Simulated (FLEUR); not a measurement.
## free FeCo(001) film, 3 layers: from one collinear state to anisotropy

Wanted: anisotropy for free FeCo(001) film, 3 layers, with the cost of each step.

Main program and level: FLEUR MaX-R8.1; PBE; all-electron FLAPW film, Dirac cores, scalar-relativistic bands.

Most raw output is cut from this account.

## 1. Set-up

The cell holds 3 atoms: 2 Fe and 1 Co. Cell: a = 2.857 Å, b = 2.857 Å, c = 16.857 Å, α = 90.0°, β = 90.0°, γ = 90.0°. Layers at typed spacings, unrelaxed. Vacuum lies along c.

As a file:

```xyz
3
Lattice="2.8570 0.0000 0.0000 0.0000 2.8570 0.0000 0.0000 0.0000 16.8570" Properties=species:S:1:pos:R:3
Fe    0.0000    0.0000    7.0000
Co    1.4285    1.4285    8.4285
Fe    0.0000    0.0000    9.8570
```

## 2. Reference state

The force theorems are single passes in this state's potential, so it has to be converged first.

No symmetry is used, so that later steps may turn the spins freely; k and −k are joined. FLEUR takes the sheet as a true film: the images along c are dropped, heights are typed in bohr, and the vacuum on both sides is semi-infinite. inpgen writes inp.xml from crystal.txt; cutoffs, mixing, functional, smearing and local orbitals are then set in the file. The k list scf (kpts.xml, not shown) is a Γ-centred 10×10×1 mesh; where the ranks do not divide the number of points, some are split in two of half the weight.

The input, inp.xml:

```
<?xml version="1.0" encoding="UTF-8" standalone="no"?>
<fleurInput fleurInputVersion="0.39">
   <comment>
      Fe2Co
   </comment>
   <calculationSetup>
      <cutoffs Kmax="3.69" Gmax="11.1" GmaxXC="11.1" numbands="0"/>
      <scfLoop itmax="150" minDistance="0.00002" maxIterBroyd="15" imix="Anderson" alpha="0.03" precondParam="0.0" spinf="2.0" sdNocoIR="T"/>
      <coreElectrons ctail="F" frcor="F" kcrel="0" coretail_lmax="0"/>
      <xcFunctional name="pbe" relativisticCorrections="F"/>
      <magnetism jspins="2" l_noco="F" l_ss="F">
         <qss>0.0 0.0 0.0</qss>
         <mtNocoParams l_mperp="F" l_mtNocoPot="F" l_relaxSQA="F" mag_mixing_scheme="0" mix_RelaxWeightOffD="1.0" l_constrained="F" mix_constr="1.0"/>
         <sourceFreeMag l_sourceFree="F" l_scaleMag="F" mag_scale="1.0"/>
      </magnetism>
      <soc l_soc="F" theta="0.0" phi="0.0" spav="F"/>
      <expertModes spex="0" secvar="F"/>
      <geometryOptimization l_f="F" forcealpha="1.0" forcemix="BFGS" epsdisp="0.00001" epsforce="0.00001"/>
      <ldaU l_linMix="F" mixParam="0.05" spinf="1.0"/>
   </calculationSetup>
   <cell>
      <bzIntegration valenceElectrons="49.0" mode="hist" fermiSmearingEnergy="0.00183747">
         <kPointListSelection listName="scf"/>
         <xi:include xmlns:xi="http://www.w3.org/2001/XInclude" href="kpts.xml"> </xi:include>
      </bzIntegration>
      <xi:include xmlns:xi="http://www.w3.org/2001/XInclude" href="sym.xml"> </xi:include>
      <filmLattice scale="1.0" dVac="10.64" dTilda="13.14">
         <bravaisMatrixFilm>
            <row-1>    5.3989475379821998     0.0000000000000000</row-1>
            <row-2>    0.0000000000000000     5.3989475379821998</row-2>
         </bravaisMatrixFilm>
         <vacuumEnergyParameters vacuum="1" spinUp="-.25" spinDown="-.25"/>
         <vacuumEnergyParameters vacuum="2" spinUp="-.25" spinDown="-.25"/>
      </filmLattice>
   </cell>
   <atomSpecies>
      <species name="Iron (Fe) 2.801" element="Fe" atomicNumber="26">
         <mtSphere radius="2.22" gridPoints="735" logIncrement="0.017"/>
         <atomicCutoffs lmax="8" lnonsphr="6"/>
         <electronConfig flipSpins="F">
            <coreConfig>(1s1/2) (2s1/2) (2p1/2) (2p3/2)</coreConfig>
            <valenceConfig>(3s1/2) (3p1/2) (3p3/2) (4s1/2) (3d3/2) (3d5/2)</valenceConfig>
            <stateOccupation state="(3d3/2)" spinUp="1.4005" spinDown="0.9995"/>
            <stateOccupation state="(3d5/2)" spinUp="3.0" spinDown="0.6"/>
         </electronConfig>
         <energyParameters s="4" p="4" d="3" f="4"/>
         <lo type="SCLO" l="0" n="3" eDeriv="0"/>
         <lo type="SCLO" l="1" n="3" eDeriv="0"/>
      </species>
      <species name="Cobalt (Co2.000" element="Co" atomicNumber="27">
         <mtSphere radius="2.22" gridPoints="735" logIncrement="0.017"/>
         <atomicCutoffs lmax="8" lnonsphr="6"/>
         <electronConfig flipSpins="F">
            <coreConfig>(1s1/2) (2s1/2) (2p1/2) (2p3/2)</coreConfig>
            <valenceConfig>(3s1/2) (3p1/2) (3p3/2) (4s1/2) (3d3/2) (3d5/2)</valenceConfig>
            <stateOccupation state="(3d3/2)" spinUp="1.5" spinDown="1.3"/>
            <stateOccupation state="(3d5/2)" spinUp="3.0" spinDown="1.2"/>
         </electronConfig>
         <energyParameters s="4" p="4" d="3" f="4"/>
         <lo type="SCLO" l="0" n="3" eDeriv="0"/>
         <lo type="SCLO" l="1" n="3" eDeriv="0"/>
      </species>
   </atomSpecies>
   <atomGroups>
      <atomGroup species="Iron (Fe) 2.801">
         <filmPos label="                   1">.0000000000 .0000000000 -2.6994660098</filmPos>
         <force calculate="T" relaxXYZ="TTT"/>
         <nocoParams  alpha="0.0" beta="0.0"/>
      </atomGroup>
      <atomGroup species="Cobalt (Co2.000">
         <filmPos label="                   2">1.000/2.000 1.000/2.000 .0000000000</filmPos>
         <force calculate="T" relaxXYZ="TTT"/>
         <nocoParams  alpha="0.0" beta="0.0"/>
      </atomGroup>
      <atomGroup species="Iron (Fe) 2.801">
         <filmPos label="                   3">.0000000000 .0000000000 2.6994660098</filmPos>
         <force calculate="T" relaxXYZ="TTT"/>
         <nocoParams  alpha="0.0" beta="0.0"/>
      </atomGroup>
   </atomGroups>
   <output dos="F" band="F" slice="F">
      <bandDOS minEnergy="-.5*Htr" maxEnergy="0.5*Htr" sigma="0.015" storeEVData="T"/>
      <plotting iplot="0" polar="F">
         <plot TwoD="T" vec1="  1.0  0.0  0.0" vec2="  0.0  1.0  0.0" vec3="  0.0  0.0  1.0" zero="  0.0  0.0 -0.5" file="plot"/>
      </plotting>
      <moessbauerParams electricFieldGradient="F" isomerShift="F" coreHyperfine="F" valenceHyperfine="F"/>
   </output>
</fleurInput>
```

The input, crystal.txt:

```
Fe2Co
&input film=T cartesian=F /
2.85700000000  0.00000000000  0.00000000000
0.00000000000  2.85700000000  0.00000000000
0.00000000000  0.00000000000  1.00000000000
1.8897261246
1.0 1.0 1.0

3
26 0.00000000000  0.00000000000  -2.69946600981 : 2.801
27 0.50000000000  0.50000000000  0.00000000000 : 2.000
26 0.00000000000  0.00000000000  2.69946600981 : 2.801

&kpt div1=10 div2=10 div3=1 gamma=T /
```

Launch:

```console
$ OMP_NUM_THREADS=1 inpgen -f crystal.txt -nosym -noco > inpgen.log  # inp.xml is then edited as shown
$ OMP_NUM_THREADS=1 mpirun -n 4 fleur_MPI > fleur.log
```

Elapsed: 2 min, on 4 MPI ranks of Arm Neoverse V2, shared host; peak memory 0.85 GiB; 7.9 min of CPU time.

Spin moment in the muffin-tin sphere by atom:

```
atom  spin moment in the muffin-tin sphere (μB)
 Fe1                                       3.02
 Co2                                       1.82
 Fe3                                       3.02
```

Read from the output:

```yaml
free_energy: -107185.3162 eV
program_s_band_gap_on_this_mesh_in_a_metal_only_a_level_spacing: 0 eV
magnetization: 7.964 μB
final_state: ferromagnetic
```

After 39 cycles the largest moment stands at 3.02 μB.

## 3. Anisotropy by the force theorem, rung 1

Anisotropy is a small difference, so it is taken from sums over occupied states at a frozen potential, where most errors cancel.

One pass with spin–orbit coupling for each direction, from the saved density. Inversion lets half of the mesh serve, which the program's warning doesn't know. The k list mae (kpts.xml, not shown) is a Γ-centred 17×17×1 mesh.

Edit inp.xml of step 2 so:

```diff
@@ -6,4 +6,4 @@
    <calculationSetup>
-      <cutoffs Kmax="3.69" Gmax="11.1" GmaxXC="11.1" numbands="0"/>
-      <scfLoop itmax="150" minDistance="0.00002" maxIterBroyd="15" imix="Anderson" alpha="0.03" precondParam="0.0" spinf="2.0" sdNocoIR="T"/>
+      <cutoffs Kmax="3.69" Gmax="11.1" GmaxXC="11.1" numbands="97"/>
+      <scfLoop itmax="1" minDistance="0.00002" maxIterBroyd="15" imix="Anderson" alpha="0.03" precondParam="0.0" spinf="2.0" sdNocoIR="T"/>
       <coreElectrons ctail="F" frcor="F" kcrel="0" coretail_lmax="0"/>
@@ -15,3 +15,3 @@
       </magnetism>
-      <soc l_soc="F" theta="0.0" phi="0.0" spav="F"/>
+      <soc l_soc="T" theta="0.0" phi="0.0" spav="F"/>
       <expertModes spex="0" secvar="F"/>
@@ -22,3 +22,3 @@
       <bzIntegration valenceElectrons="49.0" mode="hist" fermiSmearingEnergy="0.00183747">
-         <kPointListSelection listName="scf"/>
+         <kPointListSelection listName="mae"/>
          <xi:include xmlns:xi="http://www.w3.org/2001/XInclude" href="kpts.xml"> </xi:include>
@@ -87,2 +87,5 @@
    </output>
+   <forceTheorem>
+      <MAE theta="0.0 1.5707963 1.5707963" phi="0.0 0.0 1.5707963"/>
+   </forceTheorem>
 </fleurInput>
```

Launch:

```console
$ OMP_NUM_THREADS=1 mpirun -n 4 fleur_MPI -warn_only > fleur.log
```

Run time: 28 s. Hardware: 4 MPI ranks; peak memory 0.74 GiB; 1.9 min of CPU time.

Anisotropy energies, by row:

```
axis  x  y  z  band energy less the first axis' (meV a cell)
   z  0  0  1                                              0
   x  1  0  0                                          1.064
   y  0  1  0                                          1.064
```

Shape anisotropy is not in these numbers.

## 4. Energy against the direction of the moments, rung 2

A second rung shows how far the first can be trusted.

The k list mae (kpts.xml, not shown) is a Γ-centred 26×26×1 mesh.

inp.xml is that of step 3.

Elapsed: 61 s, on 4 MPI ranks; peak memory 1.1 GiB.

Anisotropy energies, by row:

```
axis  x  y  z  band energy less the first axis' (meV a cell)
   z  0  0  1                                              0
   x  1  0  0                                          1.082
   y  0  1  0                                          1.082
```

## 5. Spin–orbit coupling, moments along z

Spin–orbit coupling ties the spins to the lattice and lets orbital moments form.

A new self-consistent run of the start ferro +++, with the moments along z. The k list default-1 (kpts.xml, not shown) is a Γ-centred 26×26×1 mesh.

Edit inp.xml of step 2 so:

```diff
@@ -6,12 +6,8 @@
    <calculationSetup>
-      <cutoffs Kmax="3.69" Gmax="11.1" GmaxXC="11.1" numbands="0"/>
+      <cutoffs Kmax="3.69" Gmax="11.1" GmaxXC="11.1" numbands="109"/>
       <scfLoop itmax="150" minDistance="0.00002" maxIterBroyd="15" imix="Anderson" alpha="0.03" precondParam="0.0" spinf="2.0" sdNocoIR="T"/>
-      <coreElectrons ctail="F" frcor="F" kcrel="0" coretail_lmax="0"/>
+      <coreElectrons ctail="T" frcor="F" kcrel="0" coretail_lmax="0"/>
       <xcFunctional name="pbe" relativisticCorrections="F"/>
-      <magnetism jspins="2" l_noco="F" l_ss="F">
-         <qss>0.0 0.0 0.0</qss>
-         <mtNocoParams l_mperp="F" l_mtNocoPot="F" l_relaxSQA="F" mag_mixing_scheme="0" mix_RelaxWeightOffD="1.0" l_constrained="F" mix_constr="1.0"/>
-         <sourceFreeMag l_sourceFree="F" l_scaleMag="F" mag_scale="1.0"/>
-      </magnetism>
-      <soc l_soc="F" theta="0.0" phi="0.0" spav="F"/>
+      <magnetism jspins="2"/>
+      <soc l_soc="T" theta="0.0" phi="0.0" spav="F"/>
       <expertModes spex="0" secvar="F"/>
@@ -22,3 +18,3 @@
       <bzIntegration valenceElectrons="49.0" mode="hist" fermiSmearingEnergy="0.00183747">
-         <kPointListSelection listName="scf"/>
+         <kPointListSelection listName="default-1"/>
          <xi:include xmlns:xi="http://www.w3.org/2001/XInclude" href="kpts.xml"> </xi:include>
@@ -32,3 +28,2 @@
          <vacuumEnergyParameters vacuum="1" spinUp="-.25" spinDown="-.25"/>
-         <vacuumEnergyParameters vacuum="2" spinUp="-.25" spinDown="-.25"/>
       </filmLattice>
@@ -66,4 +61,4 @@
          <filmPos label="                   1">.0000000000 .0000000000 -2.6994660098</filmPos>
+         <filmPos label="                   3">.0000000000 .0000000000 2.6994660098</filmPos>
          <force calculate="T" relaxXYZ="TTT"/>
-         <nocoParams  alpha="0.0" beta="0.0"/>
       </atomGroup>
@@ -72,8 +67,2 @@
          <force calculate="T" relaxXYZ="TTT"/>
-         <nocoParams  alpha="0.0" beta="0.0"/>
-      </atomGroup>
-      <atomGroup species="Iron (Fe) 2.801">
-         <filmPos label="                   3">.0000000000 .0000000000 2.6994660098</filmPos>
-         <force calculate="T" relaxXYZ="TTT"/>
-         <nocoParams  alpha="0.0" beta="0.0"/>
       </atomGroup>
```

Edit crystal.txt of step 2 so:

```diff
@@ -13,2 +13,3 @@
 
-&kpt div1=10 div2=10 div3=1 gamma=T /
+&soc 0.0000000 0.0000000 /
+&kpt div1=26 div2=26 div3=1 gamma=T /
```

Launch:

```console
$ OMP_NUM_THREADS=1 inpgen -f crystal.txt > inpgen.log  # inp.xml is then edited as shown
$ OMP_NUM_THREADS=1 mpirun -n 4 fleur_MPI > fleur.log
```

The job ended after 5.3 min (4 MPI ranks; peak memory 0.74 GiB).

Spin moment in the muffin-tin sphere by atom:

```
atom  spin moment in the muffin-tin sphere (μB)
 Fe1                                       3.00
 Co2                                       1.80
 Fe3                                       3.00
```

This step gave:

- free energy: -107185.3670 eV
- program's band gap on this mesh (in a metal only a level spacing): 0 eV
- magnetization: 7.882 μB
- final state: ferromagnetic
- orbital moment along the spin: 0.1138 μB

Orbital moment in the sphere, along the spin axis by atom:

```
atom  orbital moment in the sphere, along the spin axis (μB)
 Fe1                                                   0.114
 Co2                                                   0.075
 Fe3                                                   0.114
```

## 6. Outcome

```
reference state                                                             : ferromagnetic
largest sphere moment                                                       : 3.02 μB
easy direction of those tried                                               : z
energy along x less z, force theorem                                        : 1.08 meV a primitive cell
orbital moment on the atom of largest spin, along its spin (spin–orbit run) : 0.114 μB
```

**Reading.** By the force theorem the moments prefer z; shape anisotropy is not in it, and in a film it favours the plane. The difference for the second direction goes from 1.1 meV (mesh 17×17×1, 97 states, 1.9 min of CPU time) to 1.1 meV (mesh 26×26×1, 97 states, 4.1 min). The orbital moment is parallel to the spin. The state was typed, and no other order was converged beside it, so it need not be the ground state.

[Logs and program files are shortened in this print: banners, set-up blocks, solver, clock and traceback lines can be left out without a mark of their own.]

[Logs are printed without paths, hosts, clocks, repeated set-up lines and the standing remarks that a program may print on its own settings, such as how far it seeks lower states.]

[Hosts, paths, dates, database ids (printed as entryN), source tags and the programs' standing remarks are cut or masked in the printed files.]

[Where a cell is said to come from a database of computed structures, the database is the Materials Project.]
